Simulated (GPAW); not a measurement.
As (buckled honeycomb monolayer), treated twice.

The cell holds 2 atoms: 2 As. Cell: a = 3.517 Å, b = 3.517 Å, c = 12.300 Å, α = 90.0°, β = 90.0°, γ = 120.0°. Vacuum lies along c.

```
As
1.0
     3.51711    0.00000    0.00000
    -1.75855    3.04590    0.00000
     0.00000    0.00000   12.30000
As
2
Direct
  0.33333 0.66667 0.44357
  0.66667 0.33333 0.55643
```

The structure was relaxed with LDA. The runs that relaxed it are not among those shown.

The first (GPAW, one-shot HSE06 on LDA, PAW, 12×12×1 mesh, static) moved the gap on the mesh from 1.41 eV to 1.98 eV.

Question: What gap does the second give (GPAW, one-shot Hartree-Fock on LDA, PAW, 12×12×1 mesh, static)?

5.92 eV, that is +3.93 eV from the first. Without screening, exchange opens the gap far too much.

Wall times in the study that this comes from, which may hold more runs than are used here (GPAW, As, 2 atoms, k-mesh 12×12×1, cutoff 450 eV), all on 4 MPI ranks of Arm Neoverse V1, shared host:

| run | level | wall time |
| --- | --- | --- |
| SCF | LDA | 5.8 s |
| hybrid levels | HSE06 on LDA | 4.3 s |
| hybrid levels | Hartree-Fock on LDA | 5.6 s |

Each time is that of one step. Some steps read the files of earlier runs, which need not all be listed here.

[Paths, hosts, dates, memory and timing lines, banners, echoed tables and standing remarks are left out of the program output.]

[Logs are printed without paths, hosts, clocks, repeated set-up lines and the standing remarks that a program may print on its own settings, such as how far it seeks lower states.]

[Runs of the session that timed out or met a known fault of the program may be left out.]

[Hosts, paths, dates, database ids (printed as entryN), source tags and the programs' standing remarks are cut or masked in the printed files.]
